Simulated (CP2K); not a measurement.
# Near-edge X-ray absorption of formaldoxime by TDDFT, part 3 of 3

Where do the core excitations of formaldoxime lie (O K and C K edges), and which settings decide that?

CP2K 2026.2; core excitations of formaldoxime by linear-response TDDFT with core-valence separation.

So far. Step 8 (Another functional, C K edge): Against PBEh(45%) in aug-cc-pVTZ, the leading line moves by -5.27 eV, to 275.55 eV; the strength of C1's goes from 0.0546 to 0.0413. The next line of C1 over the strength cut lies 2.61 eV higher, against 3.92. Step 9 (GW2X on another functional, O K edge): For O3 the rule picks another line of the list in the two runs, so no shift is given.

### 10. GW2X on another functional, C K edge

Level of this step: core excitations by linear-response TDDFT with core-valence separation, all-electron GAPW, PBE0, GW2X correction of the core level (CP2K).

Changed: functional from PBEh(45%) to PBE0 and GW2X switched on. The orbitals of the earlier run with this functional and basis are copied in, so most of the SCF is skipped.

Input file run.inp:

```
&GLOBAL
  PROJECT mol
  RUN_TYPE ENERGY
  PRINT_LEVEL LOW
  PREFERRED_DIAG_LIBRARY SCALAPACK
&END GLOBAL
&FORCE_EVAL
  &DFT
    BASIS_SET_FILE_NAME EMSL_BASIS_SETS
    POTENTIAL_FILE_NAME POTENTIAL
    AUTO_BASIS RI_XAS MEDIUM
    CHARGE 0
    &MGRID
      CUTOFF 300
      REL_CUTOFF 50
      NGRIDS 5
    &END MGRID
    &QS
      METHOD GAPW
    &END QS
    &POISSON
      PERIODIC NONE
      PSOLVER WAVELET
    &END POISSON
    &SCF
      SCF_GUESS RESTART
      EPS_SCF 1.0E-07
      MAX_SCF 60
    &END SCF
    &XC
      &XC_FUNCTIONAL
        &HYB_GGA_XC_PBEH
        &END HYB_GGA_XC_PBEH
      &END XC_FUNCTIONAL
      &HF
        FRACTION 0.25
        &MEMORY
          MAX_MEMORY 3600
        &END MEMORY
      &END HF
    &END XC
    &XAS_TDP
      &DONOR_STATES
        DEFINE_EXCITED BY_INDEX
        ATOM_LIST 1
        STATE_TYPES 1s
        N_SEARCH 3
        LOCALIZE
      &END DONOR_STATES
      TAMM_DANCOFF T
      N_EXCITED 30
      GRID C 150 200
      &KERNEL
        RI_REGION 3
        &XC_FUNCTIONAL
          &HYB_GGA_XC_PBEH
          &END HYB_GGA_XC_PBEH
        &END XC_FUNCTIONAL
        &EXACT_EXCHANGE
          FRACTION 0.25
        &END EXACT_EXCHANGE
      &END KERNEL
      &GW2X
      &END GW2X
    &END XAS_TDP
    &LOCALIZE
    &END LOCALIZE
  &END DFT
  &SUBSYS
    &CELL
      ABC 12 12 12
      PERIODIC NONE
    &END CELL
    &TOPOLOGY
      &CENTER_COORDINATES
      &END CENTER_COORDINATES
    &END TOPOLOGY
    &COORD
      C    -0.880377   -0.115851   -0.017470
      N     0.266107   -0.170670    0.547500
      O     1.287140    0.295177   -0.316119
      H    -1.722380   -0.462047    0.581119
      H    -1.028963    0.251140   -1.038225
      H     2.078473    0.202251    0.243195
    &END COORD
    &KIND C
      BASIS_SET aug-cc-pVTZ
      POTENTIAL ALL
    &END KIND
    &KIND N
      BASIS_SET aug-cc-pVTZ
      POTENTIAL ALL
    &END KIND
    &KIND O
      BASIS_SET aug-cc-pVTZ
      POTENTIAL ALL
    &END KIND
    &KIND H
      BASIS_SET aug-cc-pVTZ
      POTENTIAL ALL
    &END KIND
  &END SUBSYS
&END FORCE_EVAL
```

Started as:

```sh
$ OMP_NUM_THREADS=2 cp2k.psmp -i run.inp -o run.out
```

Numbers of over 12 decimals in the logs are rounded to 6 here.

Log:

```text
 [... SCF ...]
 Total energy:                                              -169.689617
 [...]
  # Start of calculations for donor state of type 1s for atom   1 of kind C
    The following localized MO(s) have been associated with the donor state(s)
    based on the overlap with the components of a minimal STO basis:
                                             Spin   MO index     overlap(sum)
                                                1          3          1.00960
[...]
4                        0.000002
      Final GW2X shift for this donor MO (eV):  12.226715
    Calculations done:
    First singlet XAS excitation energy (eV):                287.772380
    Ionization potentials for XPS (GW2X):                    291.583659
  !===========================================================================!
  !     End of TDDFPT driven X-rays absorption spectroscopy calculations      !
  !===========================================================================!
 ENERGY| Total FORCE_EVAL ( QS ) energy [hartree]           -168.892259
```

Wall time 31 s (2 threads of Arm Neoverse V1, shared host); peak memory 2.5 GiB.

The closing ENERGY line (-168.892 Ha) differs from the SCF total energy (-169.690 Ha); it is printed after the GW2X step and isn't used here.

Against PBEh(45%) in aug-cc-pVTZ, the leading line moves by +6.95 eV, to 287.77 eV. The next line of C1 over the strength cut lies 2.62 eV higher, against 3.92.

| atom | GW2X shift (eV) | core ionisation energy (eV) | leading line (eV) | term value (eV) |
| --- | --- | --- | --- | --- |
| C1 | 12.23 | 291.58 | 287.77 | 3.81 |

### 11. Another basis, O K edge

Changed: basis from aug-cc-pVTZ to pc-2.

Input file run.inp:

```
&GLOBAL
  PROJECT mol
  RUN_TYPE ENERGY
  PRINT_LEVEL LOW
  PREFERRED_DIAG_LIBRARY SCALAPACK
&END GLOBAL
&FORCE_EVAL
  &DFT
    BASIS_SET_FILE_NAME EMSL_BASIS_SETS
    POTENTIAL_FILE_NAME POTENTIAL
    AUTO_BASIS RI_XAS MEDIUM
    CHARGE 0
    &MGRID
      CUTOFF 300
      REL_CUTOFF 50
      NGRIDS 5
    &END MGRID
    &QS
      METHOD GAPW
    &END QS
    &POISSON
      PERIODIC NONE
      PSOLVER WAVELET
    &END POISSON
    &SCF
      SCF_GUESS ATOMIC
      EPS_SCF 1.0E-07
      MAX_SCF 60
    &END SCF
    &XC
      &XC_FUNCTIONAL
        &HYB_GGA_XC_PBEH
          _BETA 0.45
        &END HYB_GGA_XC_PBEH
      &END XC_FUNCTIONAL
      &HF
        FRACTION 0.45
        &MEMORY
          MAX_MEMORY 3600
        &END MEMORY
      &END HF
    &END XC
    &XAS_TDP
      &DONOR_STATES
        DEFINE_EXCITED BY_INDEX
        ATOM_LIST 3
        STATE_TYPES 1s
        N_SEARCH 3
        LOCALIZE
      &END DONOR_STATES
      TAMM_DANCOFF T
      N_EXCITED 30
      GRID O 150 200
      &KERNEL
        RI_REGION 3
        &XC_FUNCTIONAL
          &HYB_GGA_XC_PBEH
            _BETA 0.45
          &END HYB_GGA_XC_PBEH
        &END XC_FUNCTIONAL
        &EXACT_EXCHANGE
          FRACTION 0.45
        &END EXACT_EXCHANGE
      &END KERNEL
    &END XAS_TDP
    &LOCALIZE
    &END LOCALIZE
  &END DFT
  &SUBSYS
    &CELL
      ABC 12 12 12
      PERIODIC NONE
    &END CELL
    &TOPOLOGY
      &CENTER_COORDINATES
      &END CENTER_COORDINATES
    &END TOPOLOGY
    &COORD
      C    -0.880377   -0.115851   -0.017470
      N     0.266107   -0.170670    0.547500
      O     1.287140    0.295177   -0.316119
      H    -1.722380   -0.462047    0.581119
      H    -1.028963    0.251140   -1.038225
      H     2.078473    0.202251    0.243195
    &END COORD
    &KIND C
      BASIS_SET pc-2
      POTENTIAL ALL
    &END KIND
    &KIND N
      BASIS_SET pc-2
      POTENTIAL ALL
    &END KIND
    &KIND O
      BASIS_SET pc-2
      POTENTIAL ALL
    &END KIND
    &KIND H
      BASIS_SET pc-2
      POTENTIAL ALL
    &END KIND
  &END SUBSYS
&END FORCE_EVAL
```

Log:

```text
 [... SCF ...]
 Total energy:                                              -169.693305
 [...]
  # Start of calculations for donor state of type 1s for atom   3 of kind O
    The following localized MO(s) have been associated with the donor state(s)
    based on the overlap with the components of a minimal STO basis:
                                             Spin   MO index     overlap(sum)
                                                1          1          0.99932
    The next best overlap for spin 1 is 0.00000 for MO with index    1
    Mulliken population analysis retricted to the associated MO(s) yields:
                                                  Spin  MO index     charge
                                                     1         1      1.000
    Calculations done:
    First singlet XAS excitation energy (eV):                530.440899
  !===========================================================================!
  !     End of TDDFPT driven X-rays absorption spectroscopy calculations      !
  !===========================================================================!
 ENERGY| Total FORCE_EVAL ( QS ) energy [hartree]           -169.693305
```

Wall time 40 s (2 threads); peak memory 1.3 GiB.

Against PBEh(45%) in aug-cc-pVTZ, the leading line moves by -0.17 eV, to 530.51 eV; the strength of O3's goes from 0.0373 to 0.0424. The next line of O3 over the strength cut lies 0.42 eV higher, against 0.35.

| atom | energy (eV) | states | strength, one atom |
| --- | --- | --- | --- |
| O3 (bonded to N and H) | 530.44 | 1 | 0.0086 |
|  | 530.51 | 1 | 0.0424 |
|  | 530.93 | 1 | 0.0360 |
|  | 533.63 | 1 | 0.0033 |

### 12. The O K edge level by level

| level | exact exchange (%) | O3 (eV) |
| --- | --- | --- |
| PBEh(45%) | 45 | 530.68* |
| BHandHLYP | 50 | 533.04 |
| PBEh(45%) + GW2X | 45 | 534.11* |
| BHandHLYP + GW2X | 50 | 533.16 |

Leading lines; a star marks one with a weaker line over the strength cut below it.

### 13. The C K edge level by level

| level | exact exchange (%) | C1 (eV) |
| --- | --- | --- |
| PBE0 | 25 | 275.55 |
| PBEh(45%) | 45 | 280.82 |
| PBE0 + GW2X | 25 | 287.77 |
| PBEh(45%) + GW2X | 45 | 286.00 |

Leading lines.

### 14. What came out

```yaml
o_1s_ionisation_energy_pbeh_45_gw2x: O3 537.40 eV
c_1s_ionisation_energy_pbeh_45_gw2x: C1 292.03 eV
o_k_edge_leading_lines_pbeh_45_gw2x: O3 534.11 eV
c_k_edge_leading_lines_pbeh_45_gw2x: C1 286.00 eV
```

**Reading.** With GW2X the ionisation energy of C1 follows the functional less (291.58 and 292.03 eV) than the term value does (3.81 and 6.03 eV). At the C K edge the leading line of C1 moves from 275.6 eV (PBE0) to 280.8 eV (PBEh(45%)); with GW2X it lies at 287.8 eV (PBE0) and 286.0 eV (PBEh(45%)). Lines are vertical, at one geometry, with no vibrational structure. GW2X ionisation energies and lines can be off by 1 to 2 eV either way, and a good line position may hide errors that cancel. These values hold no scalar relativity, about 0.4 eV for O 1s. Rydberg lines, and the discretised continuum above threshold, depend on the basis and the box.

[Banner, clock and machine lines of the logs are left out without a mark of their own.]

[Logs are printed without paths, hosts, clocks, repeated set-up lines and the standing remarks that a program may print on its own settings, such as how far it seeks lower states.]

[Hosts, paths, dates, database ids (printed as entryN), source tags and the programs' standing remarks are cut or masked in the printed files.]
